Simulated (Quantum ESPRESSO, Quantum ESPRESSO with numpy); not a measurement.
# GeF2 (invented, fluorite type): deformation potentials from strained cells, part 2 of 2

Aim: how do the band edges of GeF2 (invented, fluorite type) move and split under small strains? The cell was relaxed beforehand at this level; its volume lies 27.5 % over that of the starting entry.

Quantum ESPRESSO 7.5; DFT LDA, scalar-relativistic, plane waves, GBRV ultrasoft pseudopotentials.

So far. Step 6 (Ground state of the strained cell: uniform, -1 %): The run ends at a pressure of 4.33 GPa. Step 8 (Ground state of the strained cell: along z, +1 %): The run ends at a pressure of -0.27 GPa.

## Step 10: Ground state of the strained cell: along z, -1 %

The same strain reversed: the difference of the two runs gives the linear term.

The cell differs from the one that the last finished run ended in (a 3.813 → 3.775 Å, b 3.813 → 3.775 Å, α 60.2 → 59.8°, β 60.2 → 59.8°, γ 59.7 → 60.3°).

File scf.in:

```
&CONTROL
  calculation = 'scf'
  prefix      = 'x'
  outdir      = './tmp'
  pseudo_dir  = './pseudo'
  tprnfor     = .true.
  tstress     = .true.
/
&SYSTEM
  ibrav       = 0
  nat         = 3
  ntyp        = 2
  ecutwfc     = 45.0
  ecutrho     = 270.0
  occupations = 'fixed'
  nbnd        = 16
/
&ELECTRONS
  conv_thr         = 1.0d-10
  mixing_beta      = 0.7
  electron_maxstep = 100
/
ATOMIC_SPECIES
 Ge     72.6300  Ge.upf
 F      18.9984  F.upf
CELL_PARAMETERS angstrom
     0.000000000    2.682454657    2.655630110
     2.682454657    0.000000000    2.655630110
     2.682454657    2.682454657    0.000000000
ATOMIC_POSITIONS crystal
 Ge     0.000000000   0.000000000   0.000000000
 F      0.250000000   0.250000000   0.250000000
 F      0.750000000   0.750000000   0.750000000
K_POINTS automatic
 6 6 6 0 0 0
```

On the command line:

```console
OMP_NUM_THREADS=1 mpirun -n 4 pw.x -nk 4 -in scf.in > scf.out
```

The log of the run:

```text
[banner, memory and clock lines left out]
Program PWSCF v.7.5

     Message from routine setup:
     using ibrav=0 with symmetry is DISCOURAGED, use correct ibrav instead

     G-vector sticks info

     bravais-lattice index     =            0
     lattice parameter (alat)  =       7.1330  a.u.
     unit-cell volume          =     257.9045 (a.u.)^3
     number of atoms/cell      =            3
     number of atomic types    =            2
     number of electrons       =        28.00
[...]
atom    3 type  2   force =     0.00000000    0.00000000    0.00000000

     Total force =     0.000000     Total SCF correction =     0.000000

     Computing stress (Cartesian axis) and pressure

          total   stress  (Ry/bohr**3)                   (kbar)     P=       19.25
   0.00011068   0.00000000  -0.00000000           16.28        0.00       -0.00
  -0.00000000   0.00011068  -0.00000000           -0.00       16.28       -0.00
  -0.00000000  -0.00000000   0.00017127           -0.00       -0.00       25.19

     XML data file, charge density, pseudopotentials, collected wavefunctions
[key lines of the parts left out:]
!    total energy              =    -310.30273005 Ry
convergence has been achieved in  10 iterations
```

Elapsed: 3.1 s, on 4 MPI ranks of Arm Neoverse V2, shared host; peak memory 0.22 GiB; 12 s of CPU time.

The run ends at a pressure of 1.93 GPa.

## Step 11: Strained cell: along z, -1 %

File bands.in:

```
&CONTROL
  verbosity = 'high'
  calculation = 'bands'
  prefix      = 'x'
  outdir      = './tmp'
  pseudo_dir  = './pseudo'
/
&SYSTEM
  nbnd = 20
  ibrav       = 0
  nat         = 3
  ntyp        = 2
  ecutwfc     = 45.0
  ecutrho     = 270.0
  occupations = 'fixed'
/
&ELECTRONS
  diago_full_acc = .true.
  diago_thr_init = 1.0d-9
  conv_thr         = 1.0d-10
  mixing_beta      = 0.7
  electron_maxstep = 100
/
ATOMIC_SPECIES
 Ge     72.6300  Ge.upf
 F      18.9984  F.upf
CELL_PARAMETERS angstrom
     0.000000000    2.682454657    2.655630110
     2.682454657    0.000000000    2.655630110
     2.682454657    2.682454657    0.000000000
ATOMIC_POSITIONS crystal
 Ge     0.000000000   0.000000000   0.000000000
 F      0.250000000   0.250000000   0.250000000
 F      0.750000000   0.750000000   0.750000000
K_POINTS crystal
 7
   0.000000000  0.398557038  0.398557038 1
   0.398557038  0.000000000  0.398557038 1
   0.398557038  0.398557038  0.000000000 1
   0.000000000  0.500000000  0.000000000 1
   0.500000000  0.000000000  0.000000000 1
   0.000000000  0.000000000  0.500000000 1
   0.500000000  0.500000000  0.500000000 1
```

On the command line:

```console
OMP_NUM_THREADS=1 mpirun -n 4 pw.x -nk 4 -in bands.in > bands.out
```

The log of the run:

```text
[banner, memory and clock lines left out]
Program PWSCF v.7.5

     Atomic positions and unit cell read from directory:
     ./tmp/x.save/

     Message from routine setup:
     using ibrav=0 with symmetry is DISCOURAGED, use correct ibrav instead

     G-vector sticks info

     bravais-lattice index     =            0
     lattice parameter (alat)  =       7.1330  a.u.
     unit-cell volume          =     257.9045 (a.u.)^3
     number of atoms/cell      =            3
     number of atomic types    =            2
     number of electrons       =        28.00
[...]
12.6999  14.4267  20.3919  22.9931

          k =-0.0000 0.0000 0.5665 (  1314 PWs)   bands (ev):

[...]
12.6867  14.4703  20.5443  22.8889

          k = 0.3518-0.3518 0.3553 (  1324 PWs)   bands (ev):

[...]
12.1246  18.7607  19.0794  19.1568

     [... levels at further points cut ...]
          k = 0.3518 0.3518 0.3553 (  1324 PWs)   bands (ev):

   -18.0255 -17.8990 -17.8984 -17.8849 -17.8840 -16.3162 -16.1733  -1.6905
     0.7818   1.2207   1.2587   1.7486   1.7677   5.4661  10.2875  12.1229
    12.1246  18.7607  19.0794  19.1568

     XML data file, pseudopotentials, collected wavefunctions
```

Wall time 1.1 s (4 MPI ranks); peak memory 0.22 GiB; 4 s of CPU time.

From the highest filled level of the list; bands 1 to 14 are filled. Levels at the listed points:

```csv
k1,k2,k3,band 12 (eV),band 13 (eV),band 14 (eV),band 15 (eV),band 16 (eV),band 17 (eV)
0,0.3986,0.3986,-2.605,-2.586,-0.5032,3.671,7.185,7.234
0.3986,0,0.3986,-2.605,-2.586,-0.5032,3.671,7.185,7.234
0.3986,0.3986,0,-2.653,-2.557,-0.5722,3.616,7.221,7.221
0,0.5,0,-3.717,-3.698,0,4.821,6.657,6.659
0.5,0,0,-3.717,-3.698,0,4.821,6.657,6.659
0,0,0.5,-3.717,-3.698,0,4.821,6.657,6.659
0.5,0.5,0.5,-3.717,-3.698,0,4.821,6.657,6.659
```

## Step 12: Ground state of the strained cell: shear along [111], +1 %

A shear along [111] gives the trigonal potential and C44. The ions follow it, since the sublattices can shift against each other.

The cell differs from the one that the last finished run ended in (a 3.775 → 3.832 Å, b 3.775 → 3.832 Å, c 3.794 → 3.832 Å, α 59.8 → 58.7°, β 59.8 → 58.7°, γ 60.3 → 58.7°).

File relax.in:

```
&CONTROL
  calculation   = 'relax'
  prefix        = 'x'
  outdir        = './tmp'
  pseudo_dir    = './pseudo'
  tprnfor       = .true.
  tstress       = .true.
  forc_conv_thr = 1.5d-04
  etot_conv_thr = 1.0d-06
  nstep         = 40
/
&SYSTEM
  ibrav       = 0
  nat         = 3
  ntyp        = 2
  ecutwfc     = 45.0
  ecutrho     = 270.0
  occupations = 'fixed'
  nbnd        = 16
/
&ELECTRONS
  conv_thr         = 1.0d-10
  mixing_beta      = 0.7
  electron_maxstep = 100
/
&IONS
/
ATOMIC_SPECIES
 Ge     72.6300  Ge.upf
 F      18.9984  F.upf
CELL_PARAMETERS angstrom
     0.053649093    2.709279204    2.709279204
     2.709279204    0.053649093    2.709279204
     2.709279204    2.709279204    0.053649093
ATOMIC_POSITIONS crystal
 Ge     0.000000000   0.000000000   0.000000000
 F      0.250000000   0.250000000   0.250000000
 F      0.750000000   0.750000000   0.750000000
K_POINTS automatic
 6 6 6 0 0 0
```

On the command line:

```console
OMP_NUM_THREADS=1 mpirun -n 4 pw.x -nk 4 -in relax.in > relax.out
```

The log of the run:

```text
[banner, memory and clock lines left out]
Program PWSCF v.7.5

     Message from routine setup:
     using ibrav=0 with symmetry is DISCOURAGED, use correct ibrav instead

     G-vector sticks info

     bravais-lattice index     =            0
     lattice parameter (alat)  =       7.2412  a.u.
     unit-cell volume          =     260.4320 (a.u.)^3
     number of atoms/cell      =            3
     number of atomic types    =            2
     number of electrons       =        28.00
[...]
bfgs converged in   7 scf cycles and   6 bfgs steps
     (criteria: energy <  1.0E-06 Ry, force <  1.5E-04 Ry/Bohr)

     End of BFGS Geometry Optimization

     Final energy             =    -310.3028186036 Ry

     File ./tmp/x.bfgs deleted, as requested
Begin final coordinates

ATOMIC_POSITIONS (crystal)
[...]
F                0.2487349934        0.2487349934        0.2487349934
F                0.7512650066        0.7512650066        0.7512650066
End final coordinates

     XML data file, charge density, pseudopotentials, collected wavefunctions
[key lines of the parts left out:]
!    total energy              =    -310.30281860 Ry
convergence has been achieved in   1 iterations
```

The job ended after 11 s (4 MPI ranks; peak memory 0.22 GiB).

## Step 13: Strained cell: shear along [111], +1 %

Changes to bands.in since step 11:

```diff
@@ -2,6 +2,6 @@
   verbosity = 'high'
-  calculation = 'bands'
-  prefix      = 'x'
-  outdir      = './tmp'
-  pseudo_dir  = './pseudo'
+  calculation   = 'bands'
+  prefix        = 'x'
+  outdir        = './tmp'
+  pseudo_dir    = './pseudo'
 /
@@ -27,9 +27,9 @@
 CELL_PARAMETERS angstrom
-     0.000000000    2.682454657    2.655630110
-     2.682454657    0.000000000    2.655630110
-     2.682454657    2.682454657    0.000000000
+     0.053649093    2.709279204    2.709279204
+     2.709279204    0.053649093    2.709279204
+     2.709279204    2.709279204    0.053649093
 ATOMIC_POSITIONS crystal
  Ge     0.000000000   0.000000000   0.000000000
- F      0.250000000   0.250000000   0.250000000
- F      0.750000000   0.750000000   0.750000000
+ F      0.248734993   0.248734993   0.248734993
+ F      0.751265007   0.751265007   0.751265007
 K_POINTS crystal
```

On the command line:

```console
OMP_NUM_THREADS=1 mpirun -n 4 pw.x -nk 4 -in bands.in > bands.out
```

The log of the run:

```text
[banner, memory and clock lines left out]
Program PWSCF v.7.5

     Atomic positions and unit cell read from directory:
     ./tmp/x.save/

     Message from routine setup:
     using ibrav=0 with symmetry is DISCOURAGED, use correct ibrav instead

     G-vector sticks info

     bravais-lattice index     =            0
     lattice parameter (alat)  =       7.2412  a.u.
     unit-cell volume          =     260.4320 (a.u.)^3
     number of atoms/cell      =            3
     number of atomic types    =            2
     number of electrons       =        28.00
[...]
12.5604  14.3042  20.2239  22.7773

          k =-0.0056-0.0056 0.5694 (  1324 PWs)   bands (ev):

[...]
12.5604  14.3042  20.2239  22.7773

          k = 0.3572-0.3643 0.3572 (  1334 PWs)   bands (ev):

[...]
12.0301  18.5555  18.6316  19.2134

     [... levels at further points cut ...]
          k = 0.3501 0.3501 0.3501 (  1338 PWs)   bands (ev):

   -18.1573 -18.0518 -18.0518 -18.0392 -18.0392 -16.4157 -16.2837  -1.7725
     0.7976   1.1792   1.1792   1.7035   1.7035   5.2831   9.9405  11.9860
    11.9860  18.6661  19.0426  19.0426

     XML data file, pseudopotentials, collected wavefunctions
```

Wall time 1.1 s (4 MPI ranks); peak memory 0.22 GiB; 4 s of CPU time.

From the highest filled level of the list; bands 1 to 14 are filled. Levels at the listed points:

```csv
k1,k2,k3,band 12 (eV),band 13 (eV),band 14 (eV),band 15 (eV),band 16 (eV),band 17 (eV)
0,0.3986,0.3986,-2.554,-2.535,-0.5254,3.654,7.099,7.254
0.3986,0,0.3986,-2.554,-2.535,-0.5254,3.654,7.099,7.254
0.3986,0.3986,0,-2.554,-2.535,-0.5254,3.654,7.099,7.254
0,0.5,0,-3.664,-3.623,0,4.873,6.511,6.724
0.5,0,0,-3.664,-3.623,0,4.873,6.511,6.724
0,0,0.5,-3.664,-3.623,0,4.873,6.511,6.724
0.5,0.5,0.5,-3.603,-3.603,-0.0229,4.634,6.68,6.68
```

## Step 14: Ground state of the strained cell: shear along [111], -1 %

The same strain reversed: the difference of the two runs gives the linear term.

The cell differs from the one that the last finished run ended in (a 3.832 → 3.756 Å, b 3.832 → 3.756 Å, c 3.832 → 3.756 Å, α 58.7 → 61.3°, β 58.7 → 61.3°, γ 58.7 → 61.3°).

Changes to relax.in since step 12:

```diff
@@ -31,5 +31,5 @@
 CELL_PARAMETERS angstrom
-     0.053649093    2.709279204    2.709279204
-     2.709279204    0.053649093    2.709279204
-     2.709279204    2.709279204    0.053649093
+    -0.053649093    2.655630110    2.655630110
+     2.655630110   -0.053649093    2.655630110
+     2.655630110    2.655630110   -0.053649093
 ATOMIC_POSITIONS crystal
```

On the command line:

```console
OMP_NUM_THREADS=1 mpirun -n 4 pw.x -nk 4 -in relax.in > relax.out
```

The log of the run:

```text
[banner, memory and clock lines left out]
Program PWSCF v.7.5

     Message from routine setup:
     using ibrav=0 with symmetry is DISCOURAGED, use correct ibrav instead

     G-vector sticks info

     bravais-lattice index     =            0
     lattice parameter (alat)  =       7.0978  a.u.
     unit-cell volume          =     260.4309 (a.u.)^3
     number of atoms/cell      =            3
     number of atomic types    =            2
     number of electrons       =        28.00
[...]
bfgs converged in   7 scf cycles and   6 bfgs steps
     (criteria: energy <  1.0E-06 Ry, force <  1.5E-04 Ry/Bohr)

     End of BFGS Geometry Optimization

     Final energy             =    -310.3028127304 Ry

     File ./tmp/x.bfgs deleted, as requested
Begin final coordinates

ATOMIC_POSITIONS (crystal)
[...]
F                0.2516162906        0.2516162906        0.2516162906
F                0.7483837094        0.7483837094        0.7483837094
End final coordinates

     XML data file, charge density, pseudopotentials, collected wavefunctions
[key lines of the parts left out:]
!    total energy              =    -310.30281273 Ry
convergence has been achieved in   2 iterations
```

Elapsed: 11 s, on 4 MPI ranks; peak memory 0.22 GiB.

The relaxation ends 0.4 meV an atom lower, with a largest force of 1.6e-4 eV/Å.

## Step 15: Strained cell: shear along [111], -1 %

Changes to bands.in since step 13:

```diff
@@ -27,9 +27,9 @@
 CELL_PARAMETERS angstrom
-     0.053649093    2.709279204    2.709279204
-     2.709279204    0.053649093    2.709279204
-     2.709279204    2.709279204    0.053649093
+    -0.053649093    2.655630110    2.655630110
+     2.655630110   -0.053649093    2.655630110
+     2.655630110    2.655630110   -0.053649093
 ATOMIC_POSITIONS crystal
  Ge     0.000000000   0.000000000   0.000000000
- F      0.248734993   0.248734993   0.248734993
- F      0.751265007   0.751265007   0.751265007
+ F      0.251616291   0.251616291   0.251616291
+ F      0.748383709   0.748383709   0.748383709
 K_POINTS crystal
```

On the command line:

```console
OMP_NUM_THREADS=1 mpirun -n 4 pw.x -nk 4 -in bands.in > bands.out
```

The log of the run:

```text
[banner, memory and clock lines left out]
Program PWSCF v.7.5

     Atomic positions and unit cell read from directory:
     ./tmp/x.save/

     Message from routine setup:
     using ibrav=0 with symmetry is DISCOURAGED, use correct ibrav instead

     G-vector sticks info

     bravais-lattice index     =            0
     lattice parameter (alat)  =       7.0978  a.u.
     unit-cell volume          =     260.4309 (a.u.)^3
     number of atoms/cell      =            3
     number of atomic types    =            2
     number of electrons       =        28.00
[...]
12.5619  14.3047  20.2251  22.7761

          k = 0.0056 0.0056 0.5582 (  1327 PWs)   bands (ev):

[...]
12.5619  14.3047  20.2251  22.7761

          k = 0.3501-0.3431 0.3501 (  1340 PWs)   bands (ev):

[...]
12.0579  18.6073  18.6759  19.2906

     [... levels at further points cut ...]
          k = 0.3572 0.3572 0.3572 (  1308 PWs)   bands (ev):

   -18.1802 -18.0522 -18.0522 -18.0376 -18.0376 -16.3742 -16.2516  -1.7891
     0.6098   1.1437   1.1437   1.6349   1.6349   5.3075  10.2997  11.8885
    11.8885  18.5141  18.8584  18.8584

     XML data file, pseudopotentials, collected wavefunctions
```

The job ended after 1.1 s (4 MPI ranks; peak memory 0.22 GiB; 4 s of CPU time).

From the highest filled level of the list; bands 1 to 14 are filled. Levels at the listed points:

```csv
k1,k2,k3,band 12 (eV),band 13 (eV),band 14 (eV),band 15 (eV),band 16 (eV),band 17 (eV)
0,0.3986,0.3986,-2.554,-2.536,-0.5275,3.652,7.094,7.254
0.3986,0,0.3986,-2.554,-2.536,-0.5275,3.652,7.094,7.254
0.3986,0.3986,0,-2.554,-2.536,-0.5275,3.652,7.094,7.254
0,0.5,0,-3.648,-3.595,-0.0102,4.751,6.545,6.75
0.5,0,0,-3.648,-3.595,-0.0102,4.751,6.545,6.75
0,0,0.5,-3.648,-3.595,-0.0102,4.751,6.545,6.75
0.5,0.5,0.5,-3.673,-3.673,0,4.992,6.581,6.581
```

## Step 16: Deformation potentials

Levels of different cells share no zero. Differences between bands need none; single edges are taken against the potential at the nuclei and a deep semicore band.

This step: DFT LDA, scalar-relativistic, plane waves, GBRV ultrasoft pseudopotentials (Quantum ESPRESSO with numpy post-processing).

This step gave:

```yaml
bulk_modulus: 109.9 GPa
conduction_volume_potential: -1.342 eV, from the deepest semicore band
valence_volume_potential: -2.172 eV, from the deepest semicore band
c11: 168.5 GPa
c12: 80.2 GPa
c44: 21.5 GPa
u_of_the_delta_valleys: 5.492 eV, Herring-Vogt Xi_u of that conduction valley
effective_acoustic_potentials: 4.93 eV, electrons, as the scattering model takes them: the volume part, with a shear part where a uniaxial potential or b and d were obtained; below cubic symmetry the r.m.s. over the strain directions that were run, each counted once
volume_deformation_potential_of_the_gap: 0.831 eV, dE_gap/dlnV
pressure_coefficient_of_the_gap: -7.6 meV/GPa
```

Central differences at +-0.01; hydro per unit volume strain; trig: xy = yz = xz; mean over a degenerate set; potential at the nuclei: smooth potential under a Gaussian of 0.2 Å, mean over atoms; neither reference gives absolute potentials. Deformation, by row:

```csv
strain,band,point,kx (Å⁻¹),ky (Å⁻¹),kz (Å⁻¹),"dE/d(strain), from the electrostatic potential at the nuclei (eV)",the same from the deepest semicore band (eV),lowest branch less the mean (eV),highest branch less the mean (eV)
hydro,conduction,Γ-X 0.80,0.934,0,0,-4.247,-1.342,-,-
hydro,valence,L,-0.586,0.586,-0.586,-5.077,-2.172,-,-
zz,conduction,Γ-X 0.80,0.934,0,0,-6.077,-3.161,-,-
zz,conduction,Γ-X 0.80,0,0,0.934,-0.585,2.331,-,-
zz,valence,L,-0.586,0.586,-0.586,-5.074,-2.157,-,-
trig,conduction,Γ-X 0.80,0.934,0,0,0.023,0.002,-,-
trig,valence,L,-0.586,0.586,-0.586,0.441,0.42,-,-
trig,valence,L,-0.586,-0.586,-0.586,-1.216,-1.237,-,-
```

One per cent more volume, by uniform scaling, moves the gap of 3.66 eV by +8 meV.

## Step 17: Summary of results

```json
{
 "bulk modulus": "109.9 GPa",
 "conduction volume potential": "-1.342 eV, from the deepest semicore band",
 "valence volume potential": "-2.172 eV, from the deepest semicore band",
 "C11": "168.5 GPa",
 "C12": "80.2 GPa",
 "C44": "21.5 GPa",
 "Ξu of the Δ valleys": "5.492 eV, Herring-Vogt Xi_u of that conduction valley",
 "effective acoustic potentials": "4.93 eV, electrons, as the scattering model takes them: the volume part, with a shear part where a uniaxial potential or b and d were obtained; below cubic symmetry the r.m.s. over the strain directions that were run, each counted once",
 "volume deformation potential of the gap": "0.831 eV, dE_gap/dlnV",
 "pressure coefficient of the gap": "-7.6 meV/GPa"
}
```

**Reading.** The gap changes by 0.83 eV per unit of uniform volume strain, and by -8 meV per GPa of hydrostatic pressure. Uniform shrinking of the cell narrows the gap. A stretch along a cube axis splits the equivalent conduction valleys, which repopulates them and changes the conductivity mass. Differences between bands need no reference. Shifts of a single edge depend on the reference, and neither one used here is absolute. Spin–orbit coupling is left out, which can shift and split bands of the heavier elements. The structure was built on a prototype and is not known to exist; its stability against other structures was not tested. A zone-centre mode is imaginary: this structure is unstable and would distort.

[Launcher and loader lines and one remark on files are left out of these logs.]

[Logs are printed without paths, hosts, clocks, repeated set-up lines and the standing remarks that a program may print on its own settings, such as how far it seeks lower states.]

[Hosts, paths, dates, database ids (printed as entryN), source tags and the programs' standing remarks are cut or masked in the printed files.]
